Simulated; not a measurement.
# Simulated STM of Pd(100)-p(2x2)-Ge surface alloy

Aim: Tersoff-Hamann images and vacuum spectra of Pd(100)-p(2x2)-Ge surface alloy.

Method: plane-wave DFT, PBE, built-in PAW, in the first sound run; inputs show where later runs differ.

## Step 1: The starting structure

The cell holds 16 atoms: 15 Pd and 1 Ge. Cell: a = 5.501 Å, b = 5.501 Å, c = 23.135 Å, α = 90.0°, β = 90.0°, γ = 90.0°. Vacuum lies along c.

## Step 2: Relaxing the slab

The structure is relaxed first, because levels and dipoles at a surface follow the positions of the outer atoms.

input.yaml reads:

```yaml
crystal:
  lattice:
    - [5.5012907576, 0.0, 0.0]
    - [0.0, 5.5012907576, 0.0]
    - [0.0, 0.0, 23.135]
  atoms:
    - { symbol: Pd, position: [0.25, 0.25, 0.3674086881] }
    - { symbol: Pd, position: [0.25, 0.75, 0.3674086881] }
    - { symbol: Pd, position: [0.75, 0.25, 0.3674086881] }
    - { symbol: Pd, position: [0.75, 0.75, 0.3674086881] }
    - { symbol: Pd, position: [0.0, 0.0, 0.4514804409] }
    - { symbol: Pd, position: [0.0, 0.5, 0.4514804409] }
    - { symbol: Pd, position: [0.5, 0.0, 0.4514804409] }
    - { symbol: Pd, position: [0.5, 0.5, 0.4514804409] }
    - { symbol: Pd, position: [0.25, 0.25, 0.5355521936] }
    - { symbol: Pd, position: [0.25, 0.75, 0.5355521936] }
    - { symbol: Pd, position: [0.75, 0.25, 0.5355521936] }
    - { symbol: Pd, position: [0.75, 0.75, 0.5355521936] }
    - { symbol: Pd, position: [0.0, 0.0, 0.6196239464] }
    - { symbol: Pd, position: [0.0, 0.5, 0.6196239464] }
    - { symbol: Pd, position: [0.5, 0.0, 0.6196239464] }
    - { symbol: Ge, position: [0.5, 0.5, 0.6325913119] }
kpoints:
  mp_grid: { grid: [5, 5, 1] }
hamiltonian:
  xc: pbe
scf:
  occupations: { method: fermi_dirac, width: 0.1 }
  convergence: { dr2_threshold: 1.0e-08 }
efield:
  axis: 3
  dipole_correction: true
  ramp_position: 0.97
  ramp_width: 0.06
relax:
  f_tol: 0.015
  max_steps: 90
  constraints: [{ sites: [0, 1, 2, 3, 4, 5, 6, 7] }]
output:
  write_potential: true
  write_density: true
  volumetric_format: npy
```

The run is started by

```
> dft run input.yaml --threads 4 --pin off --max-ram 6144MiB --backend cpu --events-out ev --progress --plain --runs-dir out
```

Numbers of over 12 decimals in the logs are rounded to 6 here.

The log of the run:

```text
Engine: dft, x86_64-unknown-linux-gnu
Pseudopotentials: kind: paw
Pseudopotential: Pd, paw, valence charge 18, recommended cutoff 420 eV (normal), Pd.paw
Pseudopotential: Ge, paw, valence charge 14, recommended cutoff 420 eV (normal), Ge.paw
Functional definition: PBE
  parameter kappa = 0.804
  parameter beta = 0.066725
  exchange = pbe_x(kappa = kappa, mu = beta*pi^2/3)
  correlation = pbe_c(beta = beta)
Crystal: 16 atoms, lattice volume = 700.162 Å³
Basis set: ecut = 420 eV, 13609 PW (Γ), exchange–correlation on 80×80×320 points (8 copies of the dense FFT grid, shifted against one another)
Bands: 171, of which v1, the nominal top of the filled ones, is band 142 counted from 1 (141 counted from 0)
Symmetry: 8 space group operations
Space group: P4mm (ITA 99), of the structure as read, at distance tolerance 8.9e-5 Å
k-points: 6 of 25
Non-local potential: Pd, projectors of the file, l = 0: 2, l = 1: 2, l = 2: 2, l = 3: 1
Non-local potential: Ge, projectors of the file, l = 0: 2, l = 1: 2, l = 2: 3, l = 3: 1
PAW form: soft (Blöchl's): semilocal exchange-correlation on the pseudo side does not see the compensation charge
PAW one-centre angular grid: Pd, 590 points (default); XC on 64 Gauss nodes
PAW one-centre angular grid: Ge, 590 points (default); XC on 64 Gauss nodes
Initial density: superposition of atomic densities (neutral atoms: chi_scale 0, normalization atom), corrected by the library's trained network
Initial wavefunctions: pseudopotential atomic-orbital guess
Functional: x = pbe(κ = 0.804, μ = 0.219515), c = pbe(β = 0.066725)
SCF iter   1: F=—  HF=-108884.130176 eV  |F-HF|=—  |Δ(HF+E_count)|=         —  Δρ=9.37e-3  dr2=6.08e0  ethr=1.77e-3  p=0.098 e·Å  D=2.52e-2 V/Å  ΔV_dip=-0.58 eV  dr2_dipole=1.59e0  V_vac-E_F(+/−)=4.33/4.91 eV  ⟨swp⟩=7.5  Hψ=4282  notcnv=0  defer=40
efield: sawtooth ramp at fractional position 0.9700 (set: `efield.ramp_position`, or a place that a band, a saddle search or an elastic batch's reference lends), width 0.0600; the density the first Hamiltonian is built on has a dipole p = 0.098 e·Å; the dipole correction subtracts the counter field D = 2.52e-2 V/Å, which shifts the + side's vacuum level by -0.58 eV against the − side's; the planar-averaged density in the ramp window peaks in size at 1.5e-5 e/Å³
preconditioner: auto → LDOS  [metal: Δε(μ)=0.008 eV  Ē_g=8.007 eV  σ=0.100 eV  W_gap=0.02  n_scr=140 (ndim 8)  ℏωp=18.0 eV  f_vac=0.601  D(μ)=26.48/eV (n_scr^D=222)  β→1.0]
SCF iter   2: F=—  HF=-108883.999024 eV  |F-HF|=—  |Δ(HF+E_count)|=   1.31e-1  Δρ=5.20e-3  dr2=2.66e-1  ethr=1.77e-3  p=0.028 e·Å  D=7.17e-3 V/Å  ΔV_dip=-0.17 eV  dr2_dipole=8.84e-3  V_vac-E_F(+/−)=4.97/5.13 eV  ⟨swp⟩=2.3  Hψ=1247  notcnv=0  defer=82
SCF iter   3: F=—  HF=-108883.973264 eV  |F-HF|=—  |Δ(HF+E_count)|=   2.58e-2  Δρ=1.71e-3  dr2=1.29e-1  ethr=9.35e-5  p=0.038 e·Å  D=9.93e-3 V/Å  ΔV_dip=-0.23 eV  dr2_dipole=2.38e-3  V_vac-E_F(+/−)=4.80/5.03 eV  ⟨swp⟩=2.2  Hψ=1484  notcnv=0  defer=82
SCF iter   4: F=—  HF=-108883.969613 eV  |F-HF|=—  |Δ(HF+E_count)|=   3.65e-3  Δρ=1.21e-3  dr2=3.98e-2  ethr=4.53e-5  p=0.042 e·Å  D=1.08e-2 V/Å  ΔV_dip=-0.25 eV  dr2_dipole=8.84e-4  V_vac-E_F(+/−)=4.81/5.06 eV  ⟨swp⟩=1.5  Hψ=955  notcnv=0  defer=82
SCF iter   5: F=—  HF=-108883.969168 eV  |F-HF|=—  |Δ(HF+E_count)|=   4.44e-4  Δρ=6.42e-4  dr2=8.90e-3  ethr=1.40e-5  p=0.039 e·Å  D=1.02e-2 V/Å  ΔV_dip=-0.24 eV  dr2_dipole=4.67e-4  V_vac-E_F(+/−)=4.84/5.08 eV  ⟨swp⟩=1.5  Hψ=1040  notcnv=0  defer=82
SCF iter   6: F=—  HF=-108883.969022 eV  |F-HF|=—  |Δ(HF+E_count)|=   1.47e-4  Δρ=2.46e-4  dr2=1.36e-3  ethr=3.13e-6  p=0.041 e·Å  D=1.05e-2 V/Å  ΔV_dip=-0.24 eV  dr2_dipole=7.07e-5  V_vac-E_F(+/−)=4.84/5.09 eV  ⟨swp⟩=2.0  Hψ=1391  notcnv=0  defer=82
SCF iter   7: F=—  HF=-108883.969010 eV  |F-HF|=—  |Δ(HF+E_count)|=   1.13e-5  Δρ=9.43e-5  dr2=1.70e-4  ethr=4.77e-7  p=0.041 e·Å  D=1.06e-2 V/Å  ΔV_dip=-0.24 eV  dr2_dipole=1.41e-5  V_vac-E_F(+/−)=4.85/5.09 eV  ⟨swp⟩=1.8  Hψ=1328  notcnv=0  defer=83
SCF iter   8: F=—  HF=-108883.969003 eV  |F-HF|=—  |Δ(HF+E_count)|=   7.22e-6  Δρ=5.17e-5  dr2=4.06e-5  ethr=5.98e-8  p=0.041 e·Å  D=1.05e-2 V/Å  ΔV_dip=-0.24 eV  dr2_dipole=3.73e-7  V_vac-E_F(+/−)=4.85/5.09 eV  ⟨swp⟩=1.7  Hψ=1072  notcnv=0  defer=83
SCF iter   9: F=—  HF=-108883.969205 eV  |F-HF|=—  |Δ(HF+E_count)|=   2.02e-4  Δρ=2.20e-5  dr2=7.83e-6  ethr=1.43e-8  p=0.041 e·Å  D=1.05e-2 V/Å  ΔV_dip=-0.24 eV  dr2_dipole=2.58e-8  V_vac-E_F(+/−)=4.85/5.09 eV  ⟨swp⟩=1.8  Hψ=1119  notcnv=0  defer=83
SCF iter  10: F=—  HF=-108883.968787 eV  |F-HF|=—  |Δ(HF+E_count)|=   4.18e-4  Δρ=7.07e-6  dr2=6.45e-7  ethr=2.76e-9  p=0.041 e·Å  D=1.05e-2 V/Å  ΔV_dip=-0.24 eV  dr2_dipole=1.17e-8  V_vac-E_F(+/−)=4.85/5.09 eV  ⟨swp⟩=2.0  Hψ=1242  notcnv=0  defer=82
SCF iter  11: F=—  HF=-108883.968790 eV  |F-HF|=—  |Δ(HF+E_count)|=   2.78e-6  Δρ=1.92e-6  dr2=3.91e-8  ethr=2.27e-10  p=0.041 e·Å  D=1.05e-2 V/Å  ΔV_dip=-0.24 eV  dr2_dipole=1.82e-9  V_vac-E_F(+/−)=4.85/5.09 eV  ⟨swp⟩=2.0  Hψ=1347  notcnv=0  defer=82
SCF iter  12: F=—  HF=-108883.968790 eV  |F-HF|=—  |Δ(HF+E_count)|=   1.86e-7  Δρ=9.79e-7  dr2=1.83e-8  ethr=3.52e-12  p=0.041 e·Å  D=1.05e-2 V/Å  ΔV_dip=-0.24 eV  dr2_dipole=1.96e-9  V_vac-E_F(+/−)=4.85/5.09 eV  ⟨swp⟩=9.2  Hψ=6767  notcnv=0
SCF iter  13: F=-108883.968790 eV  HF=-108883.968790 eV  |F-HF|=2.48e-8  |Δ(HF+E_count)|=   3.79e-8  Δρ=5.06e-7  dr2=4.26e-9  ethr=3.52e-12  p=0.041 e·Å  D=1.05e-2 V/Å  ΔV_dip=-0.24 eV  dr2_dipole=2.72e-10  V_vac-E_F(+/−)=4.85/5.09 eV  ⟨swp⟩=8.0  Hψ=5861  notcnv=0
SCF 1 converged in 13 iterations: F = -108883.968790 eV  dr2 = 4.26e-9
  greatest PAW one-centre occupation: 0.999 electrons in one spin orbital (limit 2), on the Pd atom at site 12 (counted from 0), in its partial waves of l = 0
relax step   1: F+E_penalty+E_count = -108883.96879000 eV  Δ(F+E_penalty+E_count) = +0.000e0 eV  max|allowed force component| = 1.107e0 eV/Å  Δτ_max = 0.0000 Å  (13 SCF iters, accepted)
Initial density: handed on by an earlier stage of this run
Initial wavefunctions: those handed on with the density
iter 1 solved again at ethr=1.11e-4 eV; its pass at ethr=3.10e-3 eV (dr2=3.16e-1 eV) is discarded
SCF iter   1: F=—  HF=-108884.320157 eV  |F-HF|=—  |Δ(HF+E_count)|=         —  Δρ=5.37e-3  dr2=3.20e-1  ethr=1.11e-4  p=0.041 e·Å  D=1.05e-2 V/Å  ΔV_dip=-0.24 eV  dr2_dipole=4.41e-2  V_vac-E_F(+/−)=4.87/5.11 eV  ⟨swp⟩=1.2  Hψ=3955  notcnv=0  defer=76
[...]
relax step   4: F+E_penalty+E_count = -108884.40684943 eV  Δ(F+E_penalty+E_count) = -6.655e-3 eV  max|allowed force component| = 2.203e-2 eV/Å  Δτ_max = 0.0429 Å  (10 SCF iters, accepted)
SCF iter   1: F=—  HF=-108884.407364 eV  |F-HF|=—  |Δ(HF+E_count)|=         —  Δρ=2.96e-4  dr2=1.56e-3  ethr=4.90e-6  p=0.031 e·Å  D=8.08e-3 V/Å  ΔV_dip=-0.19 eV  dr2_dipole=2.88e-4  V_vac-E_F(+/−)=4.92/5.11 eV  ⟨swp⟩=2.0  Hψ=1781  notcnv=0  defer=80
efield: sawtooth ramp at fractional position 0.9700 (set: `efield.ramp_position`, or a place that a band, a saddle search or an elastic batch's reference lends), width 0.0600; the density the first Hamiltonian is built on has a dipole p = 0.031 e·Å; the dipole correction subtracts the counter field D = 8.08e-3 V/Å, which shifts the + side's vacuum level by -0.19 eV against the − side's; the planar-averaged density in the ramp window peaks in size at 6.0e-6 e/Å³
preconditioner: auto → LDOS  [metal: Δε(μ)=0.049 eV  Ē_g=8.189 eV  σ=0.100 eV  W_gap=0.12  n_scr=140 (ndim 8)  ℏωp=18.0 eV  f_vac=0.601  D(μ)=26.95/eV (n_scr^D=222)  β→1.0]
SCF iter   2: F=—  HF=-108884.407332 eV  |F-HF|=—  |Δ(HF+E_count)|=   3.17e-5  Δρ=1.89e-4  dr2=7.16e-4  ethr=5.49e-7  p=0.030 e·Å  D=7.80e-3 V/Å  ΔV_dip=-0.18 eV  dr2_dipole=1.32e-4  V_vac-E_F(+/−)=4.93/5.11 eV  ⟨swp⟩=2.0  Hψ=1751  notcnv=0  defer=80
SCF iter   3: F=—  HF=-108884.407238 eV  |F-HF|=—  |Δ(HF+E_count)|=   9.47e-5  Δρ=7.35e-5  dr2=1.04e-4  ethr=2.52e-7  p=0.031 e·Å  D=8.12e-3 V/Å  ΔV_dip=-0.19 eV  dr2_dipole=1.54e-5  V_vac-E_F(+/−)=4.92/5.11 eV  ⟨swp⟩=2.0  Hψ=1553  notcnv=0  defer=80
SCF iter   4: F=—  HF=-108884.407212 eV  |F-HF|=—  |Δ(HF+E_count)|=   2.58e-5  Δρ=2.75e-5  dr2=8.66e-6  ethr=3.66e-8  p=0.031 e·Å  D=8.10e-3 V/Å  ΔV_dip=-0.19 eV  dr2_dipole=3.72e-7  V_vac-E_F(+/−)=4.92/5.11 eV  ⟨swp⟩=2.0  Hψ=1399  notcnv=0  defer=80
SCF iter   5: F=—  HF=-108884.406985 eV  |F-HF|=—  |Δ(HF+E_count)|=   2.27e-4  Δρ=7.47e-6  dr2=8.42e-7  ethr=3.05e-9  p=0.031 e·Å  D=8.10e-3 V/Å  ΔV_dip=-0.19 eV  dr2_dipole=1.06e-7  V_vac-E_F(+/−)=4.92/5.11 eV  ⟨swp⟩=2.5  Hψ=1558  notcnv=0  defer=80
SCF iter   6: F=—  HF=-108884.406986 eV  |F-HF|=—  |Δ(HF+E_count)|=   9.88e-7  Δρ=3.88e-6  dr2=2.36e-7  ethr=2.97e-10  p=0.031 e·Å  D=8.10e-3 V/Å  ΔV_dip=-0.19 eV  dr2_dipole=9.92e-10  V_vac-E_F(+/−)=4.92/5.11 eV  ⟨swp⟩=1.8  Hψ=1304  notcnv=0  defer=80
SCF iter   7: F=—  HF=-108884.406986 eV  |F-HF|=—  |Δ(HF+E_count)|=   2.92e-7  Δρ=2.02e-6  dr2=7.60e-8  ethr=8.29e-11  p=0.031 e·Å  D=8.10e-3 V/Å  ΔV_dip=-0.19 eV  dr2_dipole=1.07e-9  V_vac-E_F(+/−)=4.92/5.11 eV  ⟨swp⟩=1.2  Hψ=947  notcnv=0  defer=80
SCF iter   8: F=-108884.406986 eV  HF=-108884.406986 eV  |F-HF|=3.21e-8  |Δ(HF+E_count)|=   7.02e-8  Δρ=7.90e-7  dr2=8.31e-9  ethr=3.52e-12  p=0.031 e·Å  D=8.10e-3 V/Å  ΔV_dip=-0.19 eV  dr2_dipole=2.37e-10  V_vac-E_F(+/−)=4.92/5.11 eV  ⟨swp⟩=8.0  Hψ=6551  notcnv=0
SCF 5 converged in 8 iterations: F = -108884.406986 eV  dr2 = 8.31e-9
relax step   5: F+E_penalty+E_count = -108884.40698619 eV  Δ(F+E_penalty+E_count) = -1.368e-4 eV  max|allowed force component| = 3.256e-3 eV/Å  Δτ_max = 0.0059 Å  (8 SCF iters, accepted)
NSCF: frozen V_eff on 6 k-points
the band table was solved once a step of the walk had ended and its energy, with any forces and stress, was formed, with the checks that follow a solve (4971 applications of the Hamiltonian). They found nothing against the state; the energy, forces and stress were not computed again (output.eigenvalues in the input reference)
WARN: The output density's exchange-correlation potential varies sharply where the density is thin. Do not read a vacuum level from v_tot or v_xc, or from such a field of the output density. On a cell that repeats whose density bears no net charge and no dipole along the vacuum's axis use v_es (v_loc + v_h of the components); under efield.dipole_correction with no amplitude use v_es + v_field, which holds any externa [...]
SCF converged after 8 iterations
Free energy (F): -108884.406986 eV
Harris-Foulkes:  -108884.406986 eV  (|F-HF|=3.21e-8)
Internal energy: -108883.541317 eV  (E = F + TS)
E sigma→0 (E₀):  -108883.974152 eV
Entropy (-TS):   -0.865669 eV (-54.104 meV/atom)
Fermi energy:    3.262224 eV
Dipole field:    D = 0.008088 V/Å  (p = 0.031294 e·Å, saw-weighted, corrected)
Work function:   Φ+ = 4.9212 eV   Φ− = 5.1083 eV
Levels:          The Fermi level and band energies are counted from a zero that moves with the ramp; work functions are not
--- Per-component energies (eV) ---
  E_band       = -6660.555087
  E_kinetic    = 7813.712022
  E_local      = -441520.947183  (includes V_loc(G=0)·N_el)
  E_nonlocal   = 3683.051236
  E_hartree    = 215925.412336
  E_xc         = -2596.020917
  E_vxc        = -3225.222351  (∫ρ·V_xc dr)
  E_paw        = -58278.871830  (= ΣΔE_a)
  E_vpaw       = -5262.291137  (= ΣTr[D̂ρ^β])
  E_aug_tail   = 0.003650  (compensation charges beyond the density's cutoff)
  E_efield     = 0.000127  (sawtooth field / dipole correction)
  E_vefield    = 0.334294  (∫n·V_field dr)
  E_ewald      = 166090.119241
  E_smearing   = -0.865669  (= −TS)
  E_closure    = 0.000000  (closes the sum)
  Σ components = -108884.406986   (vs F -108884.406986, Δ=0.00e0)
--- Forces (eV/Å), atoms counted from 1 ---
  atom   1  Pd    -0.00259978    -0.00259978    -0.20595511
  atom   2  Pd    -0.00259978     0.00259978    -0.20595511
  atom   3  Pd     0.00259978    -0.00259978    -0.20595511
  atom   4  Pd     0.00259978     0.00259978    -0.20595511
  atom   5  Pd     0.00000000     0.00000000     0.04225229
  atom   6  Pd    -0.00000000     0.00000000     0.28231644
  atom   7  Pd     0.00000000     0.00000000     0.28231644
  atom   8  Pd     0.00000000     0.00000000     0.21469409
  atom   9  Pd    -0.00018397    -0.00018397    -0.00116467
  atom  10  Pd    -0.00018397     0.00018397    -0.00116467
  atom  11  Pd     0.00018397    -0.00018397    -0.00116467
  atom  12  Pd     0.00018397     0.00018397    -0.00116467
  atom  13  Pd     0.00000000     0.00000000     0.00169688
  atom  14  Pd    -0.00000000     0.00000000     0.00098168
  atom  15  Pd    -0.00000000     0.00000000     0.00098168
  atom  16  Ge     0.00000000     0.00000000     0.00325592
  max |Σ_I F_I| component: 1.63e-5 eV/Å
--- Band table (eV; the first three rows and the last of 6) ---
  k-point 0: bands = [... 138 lower, 3.2938, 3.2938, 3.4186, 3.5527, 3.6258, 3.8164, 3.8164, 3.8871, ... 25 higher]
  k-point 1: bands = [... 138 lower, 3.1620, 3.2287, 3.2458, 3.3264, 3.3352, 3.5884, 3.6346, 4.0059, ... 25 higher]
  k-point 2: bands = [... 138 lower, 3.1263, 3.1384, 3.2039, 3.2139, 3.2365, 3.2965, 3.3069, 3.9327, ... 25 higher]
  k-point 5: bands = [... 138 lower, 2.6661, 2.8598, 3.0270, 3.0921, 3.1429, 3.1483, 3.2265, 3.4518, ... 25 higher]
--- Relaxed structure (5 steps of the walk, 5 accepted, 0 SCFs on fresh bases) ---
  F+E_penalty+E_count = -108884.40698619 eV   max|allowed force component| = 3.256e-3 eV/Å
  atoms:
    - { symbol: Pd, position: [0.25, 0.25, 0.367409] }
    - { symbol: Pd, position: [0.25, 0.75, 0.367409] }
    - { symbol: Pd, position: [0.75, 0.25, 0.367409] }
    - { symbol: Pd, position: [0.75, 0.75, 0.367409] }
    - { symbol: Pd, position: [0.0, 0.0, 0.4514804409] }
    - { symbol: Pd, position: [0.0, 0.5, 0.4514804409] }
    - { symbol: Pd, position: [0.5, 0.0, 0.4514804409] }
    - { symbol: Pd, position: [0.5, 0.5, 0.4514804409] }
    - { symbol: Pd, position: [0.249753, 0.249753, 0.539396] }
    - { symbol: Pd, position: [0.249753, 0.750247, 0.539396] }
    - { symbol: Pd, position: [0.750247, 0.249753, 0.539396] }
    - { symbol: Pd, position: [0.750247, 0.750247, 0.539396] }
    - { symbol: Pd, position: [0, 0.0, 0.627196] }
    - { symbol: Pd, position: [0, 0.5, 0.625770] }
    - { symbol: Pd, position: [0.5, 0.0, 0.625770] }
    - { symbol: Ge, position: [0.5, 0.5, 0.614351] }
```

Wall time 64 s (4 threads of Intel Xeon 6975P-C (Granite Rapids), shared host); peak memory 2.6 GiB.

The steps of the relaxation:

| step | energy less that of the first step (eV) | largest force component (eV/Å) |
| --- | --- | --- |
| 1 | 0.0000 | 1.1066 |
| 2 | -0.3121 | 0.7109 |
| 3 | -0.4314 | 0.1041 |
| 4 | -0.4381 | 0.0220 |
| 5 | -0.4382 | 0.0033 |

The run keeps the 8 symmetry operations that it works with, so distortions that break them were not tested.

The atoms that moved most (Å):

| atom | dx | dy | dz | length |
| --- | --- | --- | --- | --- |
| Ge16 | 0.000 | 0.000 | -0.422 | 0.422 |
| Pd13 | 0.000 | 0.000 | 0.175 | 0.175 |
| Pd14 | 0.000 | 0.000 | 0.142 | 0.142 |
| Pd15 | 0.000 | 0.000 | 0.142 | 0.142 |
| Pd11 | 0.001 | -0.001 | 0.089 | 0.089 |
| Pd9 | -0.001 | -0.001 | 0.089 | 0.089 |
| Pd10 | -0.001 | 0.001 | 0.089 | 0.089 |
| Pd12 | 0.001 | 0.001 | 0.089 | 0.089 |

Final coordinates:

```cif
data_structure
_symmetry_space_group_name_H-M 'P 1'
_symmetry_Int_Tables_number 1
_cell_length_a 5.5013
_cell_length_b 5.5013
_cell_length_c 23.1350
_cell_angle_alpha 90.000
_cell_angle_beta 90.000
_cell_angle_gamma 90.000
_cell_volume 700.16
loop_
_atom_site_label
_atom_site_type_symbol
_atom_site_fract_x
_atom_site_fract_y
_atom_site_fract_z
_atom_site_occupancy
Pd1 Pd 0.25000 0.25000 0.36741 1
Pd2 Pd 0.25000 0.75000 0.36741 1
Pd3 Pd 0.75000 0.25000 0.36741 1
Pd4 Pd 0.75000 0.75000 0.36741 1
Pd5 Pd 0.00000 0.00000 0.45148 1
Pd6 Pd 0.00000 0.50000 0.45148 1
Pd7 Pd 0.50000 0.00000 0.45148 1
Pd8 Pd 0.50000 0.50000 0.45148 1
Pd9 Pd 0.24975 0.24975 0.53940 1
Pd10 Pd 0.24975 0.75025 0.53940 1
Pd11 Pd 0.75025 0.24975 0.53940 1
Pd12 Pd 0.75025 0.75025 0.53940 1
Pd13 Pd 0.00000 0.00000 0.62720 1
Pd14 Pd 0.00000 0.50000 0.62577 1
Pd15 Pd 0.50000 0.00000 0.62577 1
Ge16 Ge 0.50000 0.50000 0.61435 1
```

Numbers from this step:

```
energy at zero smearing        : -108883.9742 eV
work function, upper face      : 4.921 eV
work function, lower face      : 5.108 eV
dipole along the normal        : 0.03129 e·Å
step between the vacuum levels : -0.1871 eV
```

The relaxation took 5 steps and lowered the energy by 0.44 eV; the largest force on the free atoms ends at 0.0033 eV/Å.

The work function of the upper face is 4.92 eV.

(Continued in part 2 of 3.)

[Logs are printed without paths, hosts, clocks, repeated set-up lines and the standing remarks that a program may print on its own settings, such as how far it seeks lower states.]

[Hosts, paths, dates, database ids (printed as entryN), source tags and the programs' standing remarks are cut or masked in the printed files.]
